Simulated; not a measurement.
**Li2SbCN (built on the sites of a database entry of Li2CN2): the cell at rest**

Aim: bring Li2SbCN (built on the sites of a database entry of Li2CN2) to small forces and stress, as phonons need.

Main program and level: unnamed code; DFT PBEsol, scalar-relativistic, plane waves, norm-conserving pseudopotentials.

The structure was built from a prototype and need not be the compound's stable phase.

### 1. Set-up

The structure is tetragonal, space group I4mm (No. 107). The conventional cell has a = 4.060 Å, b = 4.060 Å, c = 9.545 Å, α = 90.00°, β = 90.00°, γ = 90.00°. Nearest to Li lie 2 N at 2.28 Å and 2 Sb at 2.28 Å. Nearest to C lie 1 N at 1.35 Å and 1 Sb at 1.35 Å. Nearest to Sb lie 1 C at 1.35 Å. N has 1 C at 1.35 Å and 4 Li at 2.28 Å nearest. Farther neighbours and most contacts between anions are not listed.

### 2. Probe on a coarse mesh

First a cheap look: the gap decides the mesh and the occupations, the pressure tells how far the cell has to move.

Input file input.yaml:

```yaml
crystal:
  lattice:
    - [-2.02994, 2.02994, 4.77231]
    - [2.02994, -2.02994, 4.77231]
    - [2.02994, 2.02994, -4.77231]
  atoms:
    - { symbol: Li, position: [0.75, 0.25, 0.5] }
    - { symbol: Li, position: [0.25, 0.75, 0.5] }
    - { symbol: C, position: [0.0, 0.0, 0.0] }
    - { symbol: Sb, position: [0.1419, 0.1419, 0.0] }
    - { symbol: "N", position: [0.8581, 0.8581, 0.0] }
kpoints:
  mp_grid: { grid: [6, 6, 6] }
hamiltonian:
  xc: pbesol
  pseudopotentials: { kind: nc }
scf:
  occupations: { method: gaussian, width: 0.1 }
output:
  forces: true
  stress: true
  eigenvalues: true
```

Launch:

```bash
$ dft run input.yaml --threads 4 --pin off --max-ram 14336MiB --backend cpu --events-out ev --progress --plain --runs-dir out
```

Numbers of over 12 decimals in the logs are rounded to 6 here.

The program printed:

```text
Engine: dft, aarch64-unknown-linux-gnu
Pseudopotentials: kind: nc
Pseudopotential: Li, nc, valence charge 3, recommended cutoff 1006.821291 eV (normal), Li.nc.paw (PseudoDojo's, or run here from an input of PseudoDojo's: the run reads no file of this project's for it)
[...]
k-point 0: bands = [... 11 lower, 0.8494, 2.7698, 3.4553, 3.4553, 8.7013, 8.7752, 9.6901, 9.6901, ... 1 higher]
  k-point 1: bands = [... 11 lower, 0.6442, 2.0819, 3.3495, 3.9419, 8.5972, 9.3768, 9.4441, 10.2855, ... 1 higher]
  k-point 2: bands = [... 11 lower, 0.2624, 1.5182, 3.1626, 4.2495, 7.7924, 9.0570, 9.0725, 11.6631, ... 1 higher]
  k-point 29: bands = [... 11 lower, 0.3758, 0.9470, 5.3868, 5.3868, 7.0790, 7.3357, 7.3357, 10.5518, ... 1 higher]
[key lines of the parts left out:]
SCF converged after 9 iterations
Free energy (F): -3289.172815 eV
Fermi energy:    6.234893 eV
P = ⅓ Tr σ = 64.3880 GPa (643.880 kbar)
```

Elapsed: 5.3 s, on 4 threads of Arm Neoverse V1, shared host; peak memory 0.59 GiB.

Numbers from this step:

* pressure: 64.39 GPa
* gap on the k-mesh: 1.692 eV
* volume per atom: 15.73 Å³
* direct gap on mesh: 1.692 eV

The coarse mesh shows a gap of 1.69 eV and a pressure of 64.4 GPa.

### 3. Rough relaxation

The start is far from rest, so a relaxation with loose tolerances brings it close first.

Edit input.yaml of step 2 so:

```diff
@@ -12,3 +12,3 @@
 kpoints:
-  mp_grid: { grid: [6, 6, 6] }
+  mp_grid: { grid: [8, 8, 8] }
 hamiltonian:
@@ -22 +22,6 @@
   eigenvalues: true
+relax:
+  adjacent_minimum: "off"
+  f_tol: 0.05
+  max_steps: 80
+  cell: { stress_tol: 0.5 }
```

The program printed:

```text
[...]
Crystal: 5 atoms, lattice volume = 78.660 Å³
Basis set: ecut = 1142.878222 eV, 6883 PW (Γ), exchange–correlation on 128×128×128 points (8 copies of the dense FFT grid, shifted against one another)
Bands: 20, of which v1, the nominal top of the filled ones, is band 15 counted from 1 (14 counted from 0)
Symmetry: 8 space group operations
[...]
cell:  # Å, volume = 120.1856 Å³
    - [-2.431323, 2.431323, 5.082847]
    - [2.431323, -2.431323, 5.082847]
    - [2.431323, 2.431323, -5.082847]
  atoms:
    - { symbol: Li, position: [0.766452, 0.266452, 0.5] }
    - { symbol: Li, position: [0.266452, 0.766452, 0.5] }
    - { symbol: C, position: [-0.038622, -0.038622, 0] }
    - { symbol: Sb, position: [0.161846, 0.161846, 0] }
    - { symbol: N, position: [0.843873, 0.843873, 0] }
[key lines of the parts left out:]
SCF converged after 6 iterations
Free energy (F): -3303.640968 eV
Fermi energy:    3.004606 eV
P = ⅓ Tr σ = 0.2301 GPa (2.301 kbar)
```

Elapsed: 3.5 min, on 4 threads; peak memory 1 GiB; 14 min of CPU time.

The steps of the relaxation:

```tsv
step	energy less that of the first step (eV)	largest force component (eV/Å)	pressure (GPa)	volume (Å³)
1	0.0000	69.1236	64.39	78.66
2	-11.6502	15.7068	22.63	82.39
3	-13.4674	5.1925	12.93	89.52
4	-14.1556	2.1689	3.91	96.92
5	-14.2726	1.0228	0.86	100.78
6	-14.3032	0.5276	0.55	101.79
7	-14.3151	0.0980	0.21	103.53
8	-14.3176	0.1464	-0.24	105.61
9	-14.3180	0.1032	0.05	105.27
10	-14.3181	0.0325	-0.03	105.30
11*	-14.3846	0.0402	1.25	105.30
12	-14.4215	0.0562	0.66	110.87
13	-14.4516	0.1355	0.08	119.05
14	-14.4533	0.1017	-0.14	121.61
15	-14.4543	0.0895	-0.02	120.45
16	-14.4545	0.0233	-0.02	120.19
17*	-14.4681	0.0229	0.23	120.19
```

Relaxation steps marked * repeat the geometry before them on a plane-wave basis chosen anew for their cell, so energy and pressure can jump there.

The run keeps the 8 symmetry operations that it works with, so distortions that break them were not tested.

```tsv
cell as run	before	after	change
a (Å)	5.569	6.137	+10.2 %
b (Å)	5.569	6.137	+10.2 %
c (Å)	5.569	6.137	+10.2 %
α (°)	137.25	133.32	-2.9 %
β (°)	137.25	133.32	-2.9 %
γ (°)	62.06	68.15	+9.8 %
volume (Å³/atom)	15.73	24.04	+52.8 %
```

The atoms that moved most (Å, as changes of fractional coordinates times the final cell):

```tsv
atom	dx	dy	dz	length
C3	0.000	0.000	-0.393	0.393
Sb4	0.000	0.000	0.203	0.203
Li2	0.000	0.000	0.167	0.167
Li1	0.000	0.000	0.167	0.167
N5	0.000	0.000	-0.145	0.145
```

The relaxed structure:

```xyz
5
Lattice="-2.4313 2.4313 5.0828 2.4313 -2.4313 5.0828 2.4313 2.4313 -5.0828" Properties=species:S:1:pos:R:3 pbc="T T T"
Li    0.0000    2.4313    2.7087
Li    2.4313    0.0000    2.7087
C     0.0000    0.0000   -0.3926
Sb    0.0000    0.0000    1.6453
N     0.0000    0.0000    8.5786
```

This step gave:

```yaml
pressure: 0.2301 GPa
gap_on_the_k_mesh: 1.700 eV
volume_per_atom: 24.04 Å³
direct_gap_on_mesh: 1.700 eV
```

In this step the volume went from 15.73 to 24.04 Å³/atom.

### 4. Relaxation

The cell and atoms are relaxed, since residual forces and stress would shift the frequencies.

Input file input.yaml:

```yaml
crystal:
  lattice:
    - [-2.4313228666, 2.4313228666, 5.0828465337]
    - [2.4313228666, -2.4313228666, 5.0828465337]
    - [2.4313228666, 2.4313228666, -5.0828465337]
  atoms:
    - { symbol: Li, position: [0.766451661, 0.266451661, 0.5] }
    - { symbol: Li, position: [0.266451661, 0.766451661, 0.5] }
    - { symbol: C, position: [-0.0386220171, -0.0386220171, 0.0] }
    - { symbol: Sb, position: [0.1618456598, 0.1618456598, 0.0] }
    - { symbol: "N", position: [0.8438730353, 0.8438730353, 0.0] }
kpoints:
  mp_grid: { grid: [8, 8, 8] }
hamiltonian:
  xc: pbesol
  pseudopotentials: { kind: nc }
scf:
  occupations: { method: gaussian, width: 0.02 }
output:
  forces: true
  stress: true
  eigenvalues: true
relax:
  adjacent_minimum: "off"
  f_tol: 0.005
  max_steps: 80
  cell: { stress_tol: 0.05 }
```

The program printed:

```text
[...]
Crystal: 5 atoms, lattice volume = 120.186 Å³
Basis set: ecut = 1142.878222 eV, 10505 PW (Γ), exchange–correlation on 144×144×144 points (8 copies of the dense FFT grid, shifted against one another)
Bands: 20, of which v1, the nominal top of the filled ones, is band 15 counted from 1 (14 counted from 0)
[... 1 set-up line as in the run before ...]
[...]
k-points: 59 of 512 (time reversal used)
[...]
SCF iter   1: F=—  HF=-3305.423035 eV  |F-HF|=—  |Δ(HF+E_count)|=         —  Δρ=5.14e-2  dr2=4.67e0  ethr=3.10e-3  ⟨swp⟩=6.4  Hψ=7047  notcnv=0
[...]
SCF iter   9: F=-3303.640968 eV  HF=-3303.640968 eV  |F-HF|=7.03e-10  |Δ(HF+E_count)|=   1.85e-7  Δρ=8.12e-6  dr2=4.11e-8  ethr=3.33e-10  ⟨swp⟩=12.8  Hψ=7644  notcnv=0
SCF 1 converged in 9 iterations: F = -3303.640968 eV  dr2 = 4.11e-8
relax step   1: F+E_penalty+E_count = -3303.64096769 eV  Δ(F+E_penalty+E_count) = +0.000e0 eV  max|allowed force component| = 2.319e-2 eV/Å  Δτ_max = 0.0000 Å  P = +0.230 GPa  Ω = 120.186 Å³  (9 SCF iters, dr2 threshold 1.00e-7 eV, accepted)
Crystal: 5 atoms, lattice volume = 121.696 Å³
Basis set: ecut = 1142.878222 eV, 10663 PW (Γ), exchange–correlation on 144×144×144 points (8 copies of the dense FFT grid, shifted against one another)
[...]
SCF iter   6: F=-3303.643663 eV  HF=-3303.643663 eV  |F-HF|=1.52e-8  |Δ(HF+E_count)|=   2.76e-8  Δρ=5.53e-6  dr2=4.36e-8  ethr=1.13e-9  ⟨swp⟩=7.7  Hψ=5704  notcnv=0
SCF 2 converged in 6 iterations: F = -3303.643663 eV  dr2 = 4.36e-8
relax step   2: F+E_penalty+E_count = -3303.64366257 eV  Δ(F+E_penalty+E_count) = -2.695e-3 eV  max|allowed force component| = 6.535e-2 eV/Å  Δτ_max = 0.0037 Å  P = +0.063 GPa  Ω = 121.696 Å³  energy of the carried Pulay correction = -1.232e-4 eV  (6 SCF iters, dr2 threshold 3.40e-7 eV, accepted)
Crystal: 5 atoms, lattice volume = 124.893 Å³
Basis set: ecut = 1142.878222 eV, 10959 PW (Γ), exchange–correlation on 144×144×144 points (8 copies of the dense FFT grid, shifted against one another)
[...]
SCF iter   7: F=-3303.647540 eV  HF=-3303.647540 eV  |F-HF|=4.69e-8  |Δ(HF+E_count)|=   1.48e-6  Δρ=8.78e-6  dr2=5.42e-8  ethr=8.90e-10  ⟨swp⟩=8.0  Hψ=5948  notcnv=0
SCF 3 converged in 7 iterations: F = -3303.647540 eV  dr2 = 5.42e-8
relax step   3: F+E_penalty+E_count = -3303.64754042 eV  Δ(F+E_penalty+E_count) = -3.878e-3 eV  max|allowed force component| = 2.815e-1 eV/Å  Δτ_max = 0.0424 Å  P = -0.072 GPa  Ω = 124.893 Å³  energy of the carried Pulay correction = -3.790e-4 eV  (7 SCF iters, dr2 threshold 2.67e-7 eV, accepted)
[...]
relax step   4: F+E_penalty+E_count = -3303.64422837 eV  Δ(F+E_penalty+E_count) = +3.312e-3 eV  max|allowed force component| = 9.604e-1 eV/Å  Δτ_max = 0.0431 Å  P = +0.214 GPa  Ω = 125.994 Å³  energy of the carried Pulay correction = -4.655e-4 eV  (7 SCF iters, dr2 threshold 5.00e-7 eV, rejected (line search))
[...]
relax step   5: F+E_penalty+E_count = -3303.64901073 eV  Δ(F+E_penalty+E_count) = -1.470e-3 eV  max|allowed force component| = 1.664e-2 eV/Å  Δτ_max = 0.0143 Å  P = -0.058 GPa  Ω = 124.711 Å³  energy of the carried Pulay correction = -3.646e-4 eV  (9 SCF iters, accepted)
[...]
relax step   6: F+E_penalty+E_count = -3303.64936537 eV  Δ(F+E_penalty+E_count) = -3.546e-4 eV  max|allowed force component| = 1.350e-1 eV/Å  Δτ_max = 0.0084 Å  P = +0.126 GPa  Ω = 124.363 Å³  energy of the carried Pulay correction = -3.371e-4 eV  (7 SCF iters, dr2 threshold 9.72e-8 eV, accepted)
[...]
relax step   7: F+E_penalty+E_count = -3303.64977151 eV  Δ(F+E_penalty+E_count) = -4.061e-4 eV  max|allowed force component| = 2.436e-3 eV/Å  Δτ_max = 0.0115 Å  P = -0.009 GPa  Ω = 124.589 Å³  energy of the carried Pulay correction = -3.550e-4 eV  (6 SCF iters, dr2 threshold 5.00e-7 eV, accepted)
[...]
relax step   8: F+E_penalty+E_count = -3303.64979789 eV  Δ(F+E_penalty+E_count) = -2.638e-5 eV  max|allowed force component| = 3.386e-3 eV/Å  Δτ_max = 0.0048 Å  P = +0.006 GPa  Ω = 124.515 Å³  energy of the carried Pulay correction = -3.491e-4 eV  (8 SCF iters, accepted)
[...]
SCF iter   6: F=-3303.650790 eV  HF=-3303.650790 eV  |F-HF|=1.09e-10  |Δ(HF+E_count)|=  3.94e-10  Δρ=3.14e-7  dr2=1.29e-11  ethr=1.00e-12  ⟨swp⟩=6.3  Hψ=4738  notcnv=0
SCF 9 converged in 6 iterations: F = -3303.650790 eV  dr2 = 1.29e-11
relax step   9: F+E_penalty+E_count = -3303.65079031 eV  Δ(F+E_penalty+E_count) = -9.924e-4 eV  max|allowed force component| = 3.352e-3 eV/Å  Δτ_max = 0.0000 Å  P = +0.030 GPa  Ω = 124.515 Å³  stress off target by 4.64e-2 GPa  SCF on the basis re-selected at this cell (its energy is not comparable with the rows above)  (6 SCF iters)
[...]
SCF converged after 6 iterations
Free energy (F): -3303.650790 eV
[...]
Internal energy: -3303.650790 eV  (E = F + TS)
E sigma→0 (E₀):  -3303.650790 eV
Fermi energy:    2.721067 eV
[...]
--- Forces (eV/Å), atoms counted from 1 ---
  atom   1  Li    -0.00000000    -0.00000000     0.00192689
  atom   2  Li     0.00000000    -0.00000000     0.00192689
  atom   3  C      0.00000000    -0.00000000    -0.00274041
  atom   4  Sb     0.00000000    -0.00000000    -0.00335222
  atom   5  N     -0.00000000     0.00000000     0.00223948
  max |Σ_I F_I| component: 6.37e-7 eV/Å
--- Stress (GPa, compression-positive) ---
        0.046428       0.000000      -0.000000
        0.000000       0.046428      -0.000000
        0.000000       0.000000      -0.001685
  P = ⅓ Tr σ = 0.0304 GPa (0.304 kbar)
--- Band table (eV; the first three rows and the last of 59) ---
  k-point 0: bands = [... 11 lower, -2.8151, -1.7338, 1.0899, 1.0899, 4.0323, 5.3662, 5.7629, 5.7629, ... 1 higher]
  k-point 1: bands = [... 11 lower, -2.8278, -1.8151, 1.0152, 1.1211, 4.2236, 5.4001, 5.7393, 5.8250, ... 1 higher]
  k-point 2: bands = [... 11 lower, -2.8585, -2.0189, 0.8465, 1.2216, 4.6388, 4.9892, 5.7274, 6.7068, ... 1 higher]
  k-point 58: bands = [... 11 lower, -2.9532, -2.7250, 1.7996, 1.7996, 3.6424, 4.6815, 4.6815, 6.3896, ... 1 higher]
--- Relaxed structure (8 steps of the walk, 7 accepted, 1 SCFs on fresh bases) ---
[...]
cell:  # Å, volume = 124.5148 Å³
    - [-2.512211, 2.512211, 4.932294]
    - [2.512211, -2.512211, 4.932294]
    - [2.512211, 2.512211, -4.932294]
  atoms:
    - { symbol: Li, position: [0.762959, 0.262959, 0.500000] }
    - { symbol: Li, position: [0.262959, 0.762959, 0.500000] }
    - { symbol: C, position: [-0.037693, -0.037693, 6.0502296967028835e-19] }
    - { symbol: Sb, position: [0.170213, 0.170213, 2.370798036995291e-18] }
    - { symbol: N, position: [0.841562, 0.841562, -6.020605734967405e-18] }
```

The job ended after 2.5 min (4 threads; peak memory 1.1 GiB; 9.9 min of CPU time).

The steps of the relaxation:

```tsv
step	energy less that of the first step (eV)	largest force component (eV/Å)	pressure (GPa)	volume (Å³)
1	0.0000	0.0232	0.23	120.19
2	-0.0027	0.0654	0.06	121.70
3	-0.0066	0.2815	-0.07	124.89
4	-0.0033	0.9604	0.21	125.99
5	-0.0080	0.0166	-0.06	124.71
6	-0.0084	0.1350	0.13	124.36
7	-0.0088	0.0024	-0.01	124.59
8	-0.0088	0.0034	0.01	124.51
9*	-0.0098	0.0034	0.03	124.51
```

Relaxation steps marked * repeat the geometry before them on a plane-wave basis chosen anew for their cell, so energy and pressure can jump there. Relaxation step 4 was tried and not accepted.

The run keeps the 8 symmetry operations that it works with, so distortions that break them were not tested.

```tsv
conventional cell, symmetrised	before	after	change
a (Å)	4.863	5.024	+3.3 %
b (Å)	4.863	5.024	+3.3 %
c (Å)	10.166	9.865	-3.0 %
volume (Å³/atom)	24.04	24.90	+3.6 %
```

The atoms that moved most (Å, as changes of fractional coordinates times the final cell):

```tsv
atom	dx	dy	dz	length
Sb4	0.000	0.000	0.083	0.083
Li1	0.000	0.000	-0.034	0.034
Li2	0.000	0.000	-0.034	0.034
N5	0.000	0.000	-0.023	0.023
C3	0.000	0.000	0.009	0.009
```

The relaxed structure:

```cif
data_structure
_symmetry_space_group_name_H-M 'P 1'
_symmetry_Int_Tables_number 1
_cell_length_a 6.0786
_cell_length_b 6.0786
_cell_length_c 6.0786
_cell_angle_alpha 131.177
_cell_angle_beta 131.177
_cell_angle_gamma 71.532
_cell_volume 124.51
loop_
_atom_site_label
_atom_site_type_symbol
_atom_site_fract_x
_atom_site_fract_y
_atom_site_fract_z
_atom_site_occupancy
Li1 Li 0.76296 0.26296 0.50000 1
Li2 Li 0.26296 0.76296 0.50000 1
C3 C 0.96231 0.96231 0.00000 1
Sb4 Sb 0.17021 0.17021 0.00000 1
N5 N 0.84156 0.84156 0.00000 1
```

This step gave:

```
pressure           : 0.03039 GPa
gap on the k-mesh  : 1.843 eV
volume per atom    : 24.90 Å³
direct gap on mesh : 1.843 eV
```

In this step the volume went from 24.04 to 24.90 Å³/atom.

### 5. Relaxing to small forces for the phonons

Phonons need a cell at rest on their own settings, so the relaxation is repeated with tight tolerances on forces and stress on the k mesh and occupations of the first response run.

Input file input.yaml:

```yaml
crystal:
  lattice:
    - [-2.5122106839, 2.5122106839, 4.9322937609]
    - [2.5122106839, -2.5122106839, 4.9322937609]
    - [2.5122106839, 2.5122106839, -4.9322937609]
  atoms:
    - { symbol: Li, position: [0.7629589469, 0.2629589469, 0.5] }
    - { symbol: Li, position: [0.2629589469, 0.7629589469, 0.5] }
    - { symbol: C, position: [-0.0376928322, -0.0376928322, 0.0] }
    - { symbol: Sb, position: [0.1702131132, 0.1702131132, 0.0] }
    - { symbol: "N", position: [0.841561825, 0.841561825, 0.0] }
kpoints:
  mp_grid: { grid: [8, 8, 8] }
hamiltonian:
  xc: pbesol
  pseudopotentials: { kind: nc }
scf:
  occupations: { method: fixed }
output:
  forces: true
  stress: true
  eigenvalues: true
relax:
  adjacent_minimum: "off"
  f_tol: 0.001
  max_steps: 60
  cell: { stress_tol: 0.01 }
```

The program printed:

```text
[...]
Crystal: 5 atoms, lattice volume = 124.515 Å³
Basis set: ecut = 1142.878222 eV, 10935 PW (Γ), exchange–correlation on 144×144×144 points (8 copies of the dense FFT grid, shifted against one another)
Bands: 20, of which v1, the nominal top of the filled ones, is band 15 counted from 1 (14 counted from 0)
[... 1 set-up line as in the run before ...]
[...]
cell:  # Å, volume = 124.8906 Å³
    - [-2.520645, 2.520645, 4.914127]
    - [2.520645, -2.520645, 4.914127]
    - [2.520645, 2.520645, -4.914127]
  atoms:
    - { symbol: Li, position: [0.762738, 0.262738, 0.500000] }
    - { symbol: Li, position: [0.262738, 0.762738, 0.500000] }
    - { symbol: C, position: [-0.037703, -0.037703, 0] }
    - { symbol: Sb, position: [0.171095, 0.171095, 0] }
    - { symbol: N, position: [0.841132, 0.841132, 0] }
[key lines of the parts left out:]
SCF converged after 7 iterations
Free energy (F): -3303.650893 eV
Fermi energy:    1.771624 eV
P = ⅓ Tr σ = 0.0008 GPa (0.008 kbar)
```

Elapsed: 2.6 min, on 4 threads; peak memory 1.1 GiB; 10 min of CPU time.

Step by step:

```tsv
step	energy less that of the first step (eV)	largest force component (eV/Å)	pressure (GPa)	volume (Å³)
1	0.0000	0.0033	0.03	124.51
2	0.0000	0.0079	0.00	124.72
3	0.0000	0.0130	0.00	124.82
4	-0.0001	0.0085	-0.01	124.95
5	-0.0001	0.0010	0.00	124.96
6	-0.0001	0.0031	0.00	124.92
7	-0.0001	0.0011	0.00	124.89
8	-0.0001	0.0000	0.00	124.89
9*	-0.0001	0.0000	0.00	124.89
```

Relaxation steps marked * repeat the geometry before them on a plane-wave basis chosen anew for their cell, so energy and pressure can jump there.

Forces are held to the 8 operations that the run works with; a distortion that breaks them can't arise in this run.

```tsv
conventional cell, symmetrised	before	after	change
a (Å)	5.024	5.041	+0.3 %
b (Å)	5.024	5.041	+0.3 %
c (Å)	9.865	9.828	-0.4 %
volume (Å³/atom)	24.90	24.98	+0.3 %
```

Final coordinates:

```
Li C Sb N
1.0
    -2.52064    2.52064    4.91413
     2.52064   -2.52064    4.91413
     2.52064    2.52064   -4.91413
Li C Sb N
2 1 1 1
Direct
  0.76274 0.26274 0.50000
  0.26274 0.76274 0.50000
  0.96230 0.96230 0.00000
  0.17109 0.17109 0.00000
  0.84113 0.84113 0.00000
```

This step gave:

* pressure: 7.61e-4 GPa
* gap on the k-mesh: 1.853 eV
* volume per atom: 24.98 Å³
* direct gap on mesh: 1.853 eV

The largest force component left is 0.038 meV/Å and the pressure is 0.001 GPa, within the tolerances set. The cell now holds 24.98 Å³/atom.

### 6. Outcome

| Property | Result |
| --- | --- |
| space group after relaxation (within 0.01 Å) | I4mm |
| lattice constant a | 5.041 Å |
| lattice constant b | 5.041 Å |
| lattice constant c | 9.828 Å |
| volume per atom | 25.0 Å³ |
| gap on the k-mesh | 1.85 eV |

In words: The largest force component left is 0.038 meV/Å and the pressure is 0.001 GPa, within the tolerances set. The cell now holds 24.98 Å³/atom. The relaxation keeps the symmetry of its start, so it says nothing on stability against lower symmetry. Spin-orbit coupling is left out, which can matter for the heavy elements here. The starting cell was built on a prototype and not taken from a measurement, so the phase need not exist.

[Logs are printed without paths, hosts, clocks, repeated set-up lines and the standing remarks that a program may print on its own settings, such as how far it seeks lower states.]

[Hosts, paths, dates, database ids (printed as entryN), source tags and the programs' standing remarks are cut or masked in the printed files.]
